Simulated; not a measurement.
## Simulated STM of Ir(311)

What would an STM show on Ir(311) at several biases?

Main program and level: unnamed code; plane-wave DFT, PBE, built-in PAW, in the first sound run; inputs show where later runs differ.

### 1. The starting structure

The cell holds 8 atoms: 8 Ir. Its edges and angles: a = 2.715 Å, b = 4.703 Å, c = 25.105 Å, α = 90.0°, β = 90.0°, γ = 106.8°. Vacuum lies along c.

### 2. Relaxing the slab

The structure is relaxed first, because levels and dipoles at a surface follow the positions of the outer atoms.

File input.yaml:

```yaml
crystal:
  lattice:
    - [2.71529004, 0.0, 0.0]
    - [-1.35764502, 4.50279913, 0.0]
    - [0.0, 0.0, 25.1046249423]
  atoms:
    - { symbol: Ir, position: [0.81818182, 0.63636364, 0.3385830308] }
    - { symbol: Ir, position: [0.09090909, 0.18181818, 0.3847021649] }
    - { symbol: Ir, position: [0.36363636, 0.72727273, 0.4308212989] }
    - { symbol: Ir, position: [0.63636364, 0.27272727, 0.476940433] }
    - { symbol: Ir, position: [0.90909091, 0.81818182, 0.523059567] }
    - { symbol: Ir, position: [0.18181818, 0.36363636, 0.5691787011] }
    - { symbol: Ir, position: [0.45454545, 0.90909091, 0.6152978351] }
    - { symbol: Ir, position: [0.72727273, 0.45454545, 0.6614169692] }
kpoints:
  mp_grid: { grid: [11, 6, 1] }
hamiltonian:
  xc: pbe
scf:
  occupations: { method: fermi_dirac, width: 0.1 }
  convergence: { dr2_threshold: 1.0e-08 }
efield:
  axis: 3
  dipole_correction: true
  ramp_position: 0.97
  ramp_width: 0.06
relax:
  f_tol: 0.015
  max_steps: 90
  constraints: [{ sites: [0, 1] }]
output:
  write_potential: true
  write_density: true
  volumetric_format: npy
```

The run is started by

```console
$ dft run input.yaml --threads 4 --pin off --max-ram 6144MiB --backend cpu --events-out ev --progress --plain --runs-dir out
```

Numbers of over 12 decimals in the logs are rounded to 6 here.

Output:

```text
Warning: crystal.symmetry: narrowed to the stabiliser of the k-point mesh — unitary ops 2 → 1; excluded 1 operation that carries a point of the 11×6×1 mesh (shift [0, 0, 0]) off the mesh (the run samples exactly the mesh kpoints.mp_grid names, as under crystal.symmetry.detect: false, and its converged state has the mesh's symmetry, not the crystal's; ε∞, the Born charges and the force constants of a linear response (`dielectric:` by the response, `phonons.method: dfpt`) are averaged over those of the crystal's operations that the state keeps within a tolerance, where `mesh_tensors`, `unaveraged_element` or `gamma_mean_max_change_ev_ang2` stands beside them; [rest of the remark cut]
Engine: dft, aarch64-unknown-linux-gnu
Pseudopotentials: kind: paw
Pseudopotential: Ir, paw, valence charge 17, recommended cutoff 420 eV (normal), Ir.paw
Functional definition: PBE
  parameter kappa = 0.804
  parameter beta = 0.066725
  exchange = pbe_x(kappa = kappa, mu = beta*pi^2/3)
  correlation = pbe_c(beta = beta)
Crystal: 8 atoms, lattice volume = 306.939 Å³
Basis set: ecut = 420 eV, 6049 PW (Γ), exchange–correlation on 40×64×360 points (8 copies of the dense FFT grid, shifted against one another)
Bands: 82, of which v1, the nominal top of the filled ones, is band 68 counted from 1 (67 counted from 0)
Symmetry: 1 space group operations
k-points: 34 of 66 (time reversal used)
Non-local potential: Ir, projectors of the file, l = 0: 3, l = 1: 2, l = 2: 2, l = 3: 1
PAW form: soft (Blöchl's): semilocal exchange-correlation on the pseudo side does not see the compensation charge
PAW one-centre angular grid: Ir, 590 points (default); XC on 64 Gauss nodes
Initial density: superposition of atomic densities (neutral atoms: chi_scale 0, normalization atom), corrected by the library's trained network
Initial wavefunctions: pseudopotential atomic-orbital guess
Functional: x = pbe(κ = 0.804, μ = 0.219515), c = pbe(β = 0.066725)
SCF iter   1: F=—  HF=-95478.065848 eV  |F-HF|=—  |Δ(HF+E_count)|=         —  Δρ=9.61e-3  dr2=2.65e0  ethr=1.77e-3  p=-0.000 e·Å  D=-4.44e-16 V/Å  ΔV_dip=0.00 eV  dr2_dipole=7.62e-7  V_vac-E_F(+/−)=4.91/4.91 eV  ⟨swp⟩=7.5  Hψ=11649  notcnv=0  defer=18
efield: sawtooth ramp at fractional position 0.9700 (set: `efield.ramp_position`, or a place that a band, a saddle search or an elastic batch's reference lends), width 0.0600; the density the first Hamiltonian is built on has a dipole p = -0.000 e·Å; the dipole correction subtracts the counter field D = -4.44e-16 V/Å, which shifts the + side's vacuum level by +0.00 eV against the − side's; the planar-averaged density in the ramp window peaks in size at 1.5e-5 e/Å³
preconditioner: auto → LDOS  [metal: Δε(μ)=0.017 eV  Ē_g=6.019 eV  σ=0.100 eV  W_gap=0.04  n_scr=48 (ndim 8)  ℏωp=18.0 eV  f_vac=0.562  D(μ)=9.45/eV (n_scr^D=48)  β→1.0]
SCF iter   2: F=—  HF=-95478.011043 eV  |F-HF|=—  |Δ(HF+E_count)|=   5.48e-2  Δρ=2.23e-3  dr2=2.23e-2  ethr=1.77e-3  p=0.000 e·Å  D=7.39e-6 V/Å  ΔV_dip=-0.00 eV  dr2_dipole=3.69e-7  V_vac-E_F(+/−)=5.16/5.16 eV  ⟨swp⟩=2.0  Hψ=3315  notcnv=0  defer=30
SCF iter   3: F=—  HF=-95478.011420 eV  |F-HF|=—  |Δ(HF+E_count)|=   3.78e-4  Δρ=1.37e-3  dr2=1.83e-2  ethr=1.64e-5  p=-0.000 e·Å  D=-4.68e-6 V/Å  ΔV_dip=0.00 eV  dr2_dipole=9.35e-10  V_vac-E_F(+/−)=5.17/5.17 eV  ⟨swp⟩=3.0  Hψ=5852  notcnv=0  defer=35
SCF iter   4: F=—  HF=-95478.007393 eV  |F-HF|=—  |Δ(HF+E_count)|=   4.03e-3  Δρ=2.65e-4  dr2=5.76e-4  ethr=1.34e-5  p=-0.000 e·Å  D=-5.76e-6 V/Å  ΔV_dip=0.00 eV  dr2_dipole=2.87e-8  V_vac-E_F(+/−)=5.19/5.19 eV  ⟨swp⟩=2.0  Hψ=4073  notcnv=0  defer=35
SCF iter   5: F=—  HF=-95478.007361 eV  |F-HF|=—  |Δ(HF+E_count)|=   3.24e-5  Δρ=1.22e-4  dr2=1.30e-4  ethr=4.24e-7  p=0.000 e·Å  D=2.13e-6 V/Å  ΔV_dip=-0.00 eV  dr2_dipole=3.35e-9  V_vac-E_F(+/−)=5.21/5.21 eV  ⟨swp⟩=3.0  Hψ=5218  notcnv=0  defer=35
SCF iter   6: F=—  HF=-95478.007350 eV  |F-HF|=—  |Δ(HF+E_count)|=   1.05e-5  Δρ=5.73e-5  dr2=3.04e-5  ethr=9.56e-8  p=-0.000 e·Å  D=-7.99e-7 V/Å  ΔV_dip=0.00 eV  dr2_dipole=5.07e-10  V_vac-E_F(+/−)=5.22/5.22 eV  ⟨swp⟩=2.1  Hψ=4067  notcnv=0  defer=35
SCF iter   7: F=—  HF=-95478.007351 eV  |F-HF|=—  |Δ(HF+E_count)|=   8.41e-7  Δρ=2.43e-5  dr2=3.41e-6  ethr=2.24e-8  p=-0.000 e·Å  D=-9.07e-8 V/Å  ΔV_dip=0.00 eV  dr2_dipole=3.74e-11  V_vac-E_F(+/−)=5.22/5.22 eV  ⟨swp⟩=2.6  Hψ=4325  notcnv=0  defer=35
SCF iter   8: F=—  HF=-95478.007526 eV  |F-HF|=—  |Δ(HF+E_count)|=   1.75e-4  Δρ=8.64e-6  dr2=5.02e-7  ethr=2.51e-9  p=0.000 e·Å  D=4.03e-7 V/Å  ΔV_dip=-0.00 eV  dr2_dipole=9.47e-11  V_vac-E_F(+/−)=5.22/5.22 eV  ⟨swp⟩=2.9  Hψ=4944  notcnv=0  defer=34
SCF iter   9: F=—  HF=-95478.007526 eV  |F-HF|=—  |Δ(HF+E_count)|=   3.07e-7  Δρ=2.77e-6  dr2=3.62e-8  ethr=3.69e-10  p=-0.000 e·Å  D=-1.14e-7 V/Å  ΔV_dip=0.00 eV  dr2_dipole=6.75e-12  V_vac-E_F(+/−)=5.22/5.22 eV  ⟨swp⟩=2.1  Hψ=4086  notcnv=0  defer=34
SCF iter  10: F=-95478.007526 eV  HF=-95478.007526 eV  |F-HF|=1.83e-8  |Δ(HF+E_count)|=   4.06e-8  Δρ=8.00e-7  dr2=3.64e-9  ethr=7.35e-12  p=0.000 e·Å  D=6.59e-8 V/Å  ΔV_dip=-0.00 eV  dr2_dipole=2.39e-12  V_vac-E_F(+/−)=5.22/5.22 eV  ⟨swp⟩=10.6  Hψ=20462  notcnv=0
SCF 1 converged in 10 iterations: F = -95478.007526 eV  dr2 = 3.64e-9
  greatest PAW one-centre occupation: 1.000 electrons in one spin orbital (limit 2), on the Ir atom at site 3 (counted from 0), in its partial waves of l = 0
relax step   1: F+E_penalty+E_count = -95478.00752629 eV  Δ(F+E_penalty+E_count) = +0.000e0 eV  max|allowed force component| = 1.090e0 eV/Å  Δτ_max = 0.0000 Å  (10 SCF iters, accepted)
Initial density: handed on by an earlier stage of this run
Initial wavefunctions: those handed on with the density
iter 1 solved again at ethr=1.45e-3 eV; its pass at ethr=3.10e-3 eV (dr2=1.97e0 eV) is discarded
SCF iter   1: F=—  HF=-95478.135402 eV  |F-HF|=—  |Δ(HF+E_count)|=         —  Δρ=1.21e-2  dr2=1.50e0  ethr=1.45e-3  p=0.000 e·Å  D=2.69e-7 V/Å  ΔV_dip=-0.00 eV  dr2_dipole=3.61e-1  V_vac-E_F(+/−)=5.20/5.20 eV  ⟨swp⟩=1.5  Hψ=9597  notcnv=0  defer=35
efield: sawtooth ramp at fractional position 0.9700 (set: `efield.ramp_position`, or a place that a band, a saddle search or an elastic batch's reference lends), width 0.0600; the density the first Hamiltonian is built on has a dipole p = 0.000 e·Å; the dipole correction subtracts the counter field D = 2.69e-7 V/Å, which shifts the + side's vacuum level by -0.00 eV against the − side's; the planar-averaged density in the ramp window peaks in size at 5.0e-6 e/Å³
[...]
SCF iter   6: F=—  HF=-95478.132136 eV  |F-HF|=—  |Δ(HF+E_count)|=   5.38e-6  Δρ=2.16e-5  dr2=1.37e-6  ethr=1.96e-8  p=-0.008 e·Å  D=-4.42e-3 V/Å  ΔV_dip=0.11 eV  dr2_dipole=3.50e-8  V_vac-E_F(+/−)=5.27/5.16 eV  ⟨swp⟩=2.0  Hψ=4892  notcnv=0  defer=36
SCF iter   7: F=—  HF=-95478.132313 eV  |F-HF|=—  |Δ(HF+E_count)|=   1.77e-4  Δρ=6.88e-6  dr2=2.94e-7  ethr=1.00e-9  p=-0.007 e·Å  D=-4.38e-3 V/Å  ΔV_dip=0.11 eV  dr2_dipole=1.09e-8  V_vac-E_F(+/−)=5.27/5.16 eV  ⟨swp⟩=3.0  Hψ=6186  notcnv=0  defer=36
SCF iter   8: F=—  HF=-95478.132313 eV  |F-HF|=—  |Δ(HF+E_count)|=   1.00e-7  Δρ=3.51e-6  dr2=7.24e-8  ethr=2.17e-10  p=-0.007 e·Å  D=-4.35e-3 V/Å  ΔV_dip=0.11 eV  dr2_dipole=6.46e-10  V_vac-E_F(+/−)=5.27/5.16 eV  ⟨swp⟩=2.4  Hψ=4530  notcnv=0  defer=36
SCF iter   9: F=-95478.132313 eV  HF=-95478.132313 eV  |F-HF|=1.11e-8  |Δ(HF+E_count)|=   2.06e-8  Δρ=1.04e-6  dr2=9.65e-9  ethr=7.35e-12  p=-0.007 e·Å  D=-4.34e-3 V/Å  ΔV_dip=0.11 eV  dr2_dipole=4.37e-12  V_vac-E_F(+/−)=5.27/5.16 eV  ⟨swp⟩=8.5  Hψ=22466  notcnv=0
SCF 3 converged in 9 iterations: F = -95478.132313 eV  dr2 = 9.65e-9
  greatest PAW one-centre occupation: 1.000 electrons in one spin orbital (limit 2), on the Ir atom at site 2 (counted from 0), in its partial waves of l = 0
relax step   3: F+E_penalty+E_count = -95478.13231298 eV  Δ(F+E_penalty+E_count) = -7.505e-2 eV  max|allowed force component| = 3.154e-1 eV/Å  Δτ_max = 0.0743 Å  (9 SCF iters, accepted)
[...]
relax step   4: F+E_penalty+E_count = -95478.12632994 eV  Δ(F+E_penalty+E_count) = +5.983e-3 eV  max|allowed force component| = 1.829e-1 eV/Å  Δτ_max = 0.0849 Å  (9 SCF iters, rejected (line search))
[...]
relax step   5: F+E_penalty+E_count = -95478.13701480 eV  Δ(F+E_penalty+E_count) = -4.702e-3 eV  max|allowed force component| = 3.144e-2 eV/Å  Δτ_max = 0.0227 Å  (9 SCF iters, accepted)
SCF iter   1: F=—  HF=-95478.137030 eV  |F-HF|=—  |Δ(HF+E_count)|=         —  Δρ=2.62e-4  dr2=5.56e-4  ethr=1.15e-6  p=-0.009 e·Å  D=-5.41e-3 V/Å  ΔV_dip=0.14 eV  dr2_dipole=2.16e-4  V_vac-E_F(+/−)=5.29/5.16 eV  ⟨swp⟩=2.9  Hψ=5398  notcnv=0  defer=36
efield: sawtooth ramp at fractional position 0.9700 (set: `efield.ramp_position`, or a place that a band, a saddle search or an elastic batch's reference lends), width 0.0600; the density the first Hamiltonian is built on has a dipole p = -0.009 e·Å; the dipole correction subtracts the counter field D = -5.41e-3 V/Å, which shifts the + side's vacuum level by +0.14 eV against the − side's; the planar-averaged density in the ramp window peaks in size at 4.0e-6 e/Å³
preconditioner: auto → LDOS  [metal: Δε(μ)=0.003 eV  Ē_g=6.114 eV  σ=0.100 eV  W_gap=0.01  n_scr=48 (ndim 8)  ℏωp=18.0 eV  f_vac=0.564  D(μ)=9.64/eV (n_scr^D=48)  β→1.0]
SCF iter   2: F=—  HF=-95478.137000 eV  |F-HF|=—  |Δ(HF+E_count)|=   2.96e-5  Δρ=1.08e-4  dr2=7.26e-5  ethr=4.09e-7  p=-0.010 e·Å  D=-5.62e-3 V/Å  ΔV_dip=0.14 eV  dr2_dipole=2.55e-9  V_vac-E_F(+/−)=5.30/5.16 eV  ⟨swp⟩=2.0  Hψ=4434  notcnv=0  defer=36
SCF iter   3: F=—  HF=-95478.137000 eV  |F-HF|=—  |Δ(HF+E_count)|=   1.07e-7  Δρ=6.39e-5  dr2=3.56e-5  ethr=5.34e-8  p=-0.009 e·Å  D=-5.53e-3 V/Å  ΔV_dip=0.14 eV  dr2_dipole=2.56e-7  V_vac-E_F(+/−)=5.30/5.16 eV  ⟨swp⟩=3.2  Hψ=6132  notcnv=0  defer=36
SCF iter   4: F=—  HF=-95478.136986 eV  |F-HF|=—  |Δ(HF+E_count)|=   1.36e-5  Δρ=9.25e-6  dr2=5.62e-7  ethr=2.62e-8  p=-0.009 e·Å  D=-5.56e-3 V/Å  ΔV_dip=0.14 eV  dr2_dipole=2.64e-8  V_vac-E_F(+/−)=5.30/5.16 eV  ⟨swp⟩=2.1  Hψ=4083  notcnv=0  defer=36
SCF iter   5: F=—  HF=-95478.137166 eV  |F-HF|=—  |Δ(HF+E_count)|=   1.80e-4  Δρ=3.83e-6  dr2=7.57e-8  ethr=4.13e-10  p=-0.009 e·Å  D=-5.57e-3 V/Å  ΔV_dip=0.14 eV  dr2_dipole=1.71e-11  V_vac-E_F(+/−)=5.30/5.16 eV  ⟨swp⟩=2.9  Hψ=5780  notcnv=0  defer=36
SCF iter   6: F=—  HF=-95478.137166 eV  |F-HF|=—  |Δ(HF+E_count)|=   1.42e-7  Δρ=1.38e-6  dr2=1.39e-8  ethr=5.56e-11  p=-0.009 e·Å  D=-5.57e-3 V/Å  ΔV_dip=0.14 eV  dr2_dipole=3.64e-10  V_vac-E_F(+/−)=5.30/5.16 eV  ⟨swp⟩=2.3  Hψ=4313  notcnv=0  defer=36
SCF iter   7: F=-95478.137166 eV  HF=-95478.137166 eV  |F-HF|=4.23e-9  |Δ(HF+E_count)|=   3.22e-8  Δρ=4.64e-7  dr2=1.85e-9  ethr=7.35e-12  p=-0.009 e·Å  D=-5.57e-3 V/Å  ΔV_dip=0.14 eV  dr2_dipole=1.80e-10  V_vac-E_F(+/−)=5.30/5.16 eV  ⟨swp⟩=10.0  Hψ=19528  notcnv=0
SCF 6 converged in 7 iterations: F = -95478.137166 eV  dr2 = 1.85e-9
relax step   6: F+E_penalty+E_count = -95478.13716625 eV  Δ(F+E_penalty+E_count) = -1.514e-4 eV  max|allowed force component| = 7.866e-3 eV/Å  Δτ_max = 0.0057 Å  (7 SCF iters, accepted)
NSCF: frozen V_eff on 34 k-points
the band table was solved once a step of the walk had ended and its energy, with any forces and stress, was formed, with the checks that follow a solve (14109 applications of the Hamiltonian). They found nothing against the state; the energy, forces and stress were not computed again (output.eigenvalues in the input reference)
SCF converged after 7 iterations
Free energy (F): -95478.137166 eV
Harris-Foulkes:  -95478.137166 eV  (|F-HF|=4.23e-9)
Internal energy: -95477.817103 eV  (E = F + TS)
E sigma→0 (E₀):  -95477.977135 eV
Entropy (-TS):   -0.320063 eV (-40.008 meV/atom)
Fermi energy:    6.164667 eV
Dipole field:    D = -0.005559 V/Å  (p = -0.009429 e·Å, saw-weighted, corrected)
Work function:   Φ+ = 5.2961 eV   Φ− = 5.1565 eV
Levels:          The Fermi level and band energies are counted from a zero that moves with the ramp; work functions are not
--- Per-component energies (eV) ---
  E_band       = -3274.271396
  E_kinetic    = 4974.131275
  E_local      = -237141.882650  (includes V_loc(G=0)·N_el)
  E_nonlocal   = 584.831574
  E_hartree    = 116277.751119
  E_xc         = -2136.634361
  E_vxc        = -2390.911041  (∫ρ·V_xc dr)
  E_paw        = -73787.788753  (= ΣΔE_a)
  E_vpaw       = -1855.933097  (= ΣTr[D̂ρ^β])
  E_aug_tail   = 0.000464  (compensation charges beyond the density's cutoff)
  E_efield     = 0.000026  (sawtooth field / dipole correction)
  E_vefield    = -0.005080  (∫n·V_field dr)
  E_ewald      = 95751.774204
  E_smearing   = -0.320063  (= −TS)
  E_closure    = 0.000000  (closes the sum)
  Σ components = -95478.137166   (vs F -95478.137166, Δ=0.00e0)
--- Forces (eV/Å), atoms counted from 1 ---
  atom   1  Ir     0.00121081    -0.27653559     0.88904078
  atom   2  Ir    -0.00095567     0.27442832    -0.89111998
  atom   3  Ir    -0.00013850     0.00101678     0.00413081
  atom   4  Ir    -0.00001242     0.00110631     0.00312030
  atom   5  Ir     0.00052090    -0.00144729    -0.00364557
  atom   6  Ir     0.00099802     0.00454060     0.00042649
  atom   7  Ir     0.00037031     0.00475915     0.00014397
  atom   8  Ir    -0.00199386    -0.00786632    -0.00210891
  max |Σ_I F_I| component: 1.21e-5 eV/Å
--- Band table (eV; the first three rows and the last of 34) ---
  k-point 0: bands = [... 64 lower, 4.9850, 5.1899, 5.2964, 5.7266, 5.9130, 6.1888, 6.4270, 6.4987, ... 10 higher]
  k-point 1: bands = [... 64 lower, 5.0580, 5.2728, 5.4277, 5.7034, 5.8741, 6.2131, 6.2466, 6.4899, ... 10 higher]
  k-point 2: bands = [... 64 lower, 5.3511, 5.5478, 5.6852, 5.8332, 6.0190, 6.1621, 6.1639, 6.5776, ... 10 higher]
  k-point 33: bands = [... 64 lower, 6.1172, 6.2418, 6.6090, 6.6367, 6.9977, 7.1156, 7.4114, 7.6055, ... 10 higher]
--- Relaxed structure (6 steps of the walk, 5 accepted, 0 SCFs on fresh bases) ---
  F+E_penalty+E_count = -95478.13716625 eV   max|allowed force component| = 7.866e-3 eV/Å
  atoms:
    - { symbol: Ir, position: [0.81818182, 0.63636364, 0.338583] }
    - { symbol: Ir, position: [0.09090909, 0.18181818, 0.3847021649] }
    - { symbol: Ir, position: [0.364754, 0.729497, 0.429284] }
    - { symbol: Ir, position: [0.637581, 0.273889, 0.477401] }
    - { symbol: Ir, position: [0.909551, 0.818373, 0.522658] }
    - { symbol: Ir, position: [0.179341, 0.357842, 0.568248] }
    - { symbol: Ir, position: [0.458734, 0.915439, 0.620315] }
    - { symbol: Ir, position: [0.732759, 0.464326, 0.656645] }
```

It took 1.9 min on 4 threads of Arm Neoverse V2, shared host; peak memory 1.2 GiB.

Relaxation path:

| step | energy less that of the first step (eV) | largest force component (eV/Å) |
| --- | --- | --- |
| 1 | 0.0000 | 1.0902 |
| 2 | -0.0497 | 1.3397 |
| 3 | -0.1248 | 0.3154 |
| 4 | -0.1188 | 0.1829 |
| 5 | -0.1295 | 0.0314 |
| 6 | -0.1296 | 0.0079 |

Relaxation step 4 was tried and not accepted.

The atoms that moved most (Å):

| atom | dx | dy | dz | length |
| --- | --- | --- | --- | --- |
| Ir7 | 0.003 | 0.029 | 0.126 | 0.129 |
| Ir8 | 0.002 | 0.044 | -0.120 | 0.128 |
| Ir3 | 0.000 | 0.010 | -0.039 | 0.040 |
| Ir6 | 0.001 | -0.026 | -0.023 | 0.035 |
| Ir4 | 0.002 | 0.005 | 0.012 | 0.013 |
| Ir5 | 0.001 | 0.001 | -0.010 | 0.010 |

The relaxed structure:

```cif
data_structure
_symmetry_space_group_name_H-M 'P 1'
_symmetry_Int_Tables_number 1
_cell_length_a 2.7153
_cell_length_b 4.7030
_cell_length_c 25.1046
_cell_angle_alpha 90.000
_cell_angle_beta 90.000
_cell_angle_gamma 106.779
_cell_volume 306.94
loop_
_atom_site_label
_atom_site_type_symbol
_atom_site_fract_x
_atom_site_fract_y
_atom_site_fract_z
_atom_site_occupancy
Ir1 Ir 0.81818 0.63636 0.33858 1
Ir2 Ir 0.09091 0.18182 0.38470 1
Ir3 Ir 0.36475 0.72950 0.42928 1
Ir4 Ir 0.63758 0.27389 0.47740 1
Ir5 Ir 0.90955 0.81837 0.52266 1
Ir6 Ir 0.17934 0.35784 0.56825 1
Ir7 Ir 0.45873 0.91544 0.62032 1
Ir8 Ir 0.73276 0.46433 0.65664 1
```

This step gave:

| Item | Value |
| --- | --- |
| energy at zero smearing | -95477.9771 eV |
| work function, upper face | 5.296 eV |
| work function, lower face | 5.157 eV |
| dipole along the normal | -0.009429 e·Å |
| step between the vacuum levels | 0.1396 eV |

The relaxation took 6 steps and lowered the energy by 0.13 eV; the largest force on the free atoms ends at 0.0079 eV/Å.

The work function of the upper face is 5.30 eV.

(Part 1 of 3 ends here.)

[Logs are printed without paths, hosts, clocks, repeated set-up lines and the standing remarks that a program may print on its own settings, such as how far it seeks lower states.]

[Hosts, paths, dates, database ids (printed as entryN), source tags and the programs' standing remarks are cut or masked in the printed files.]
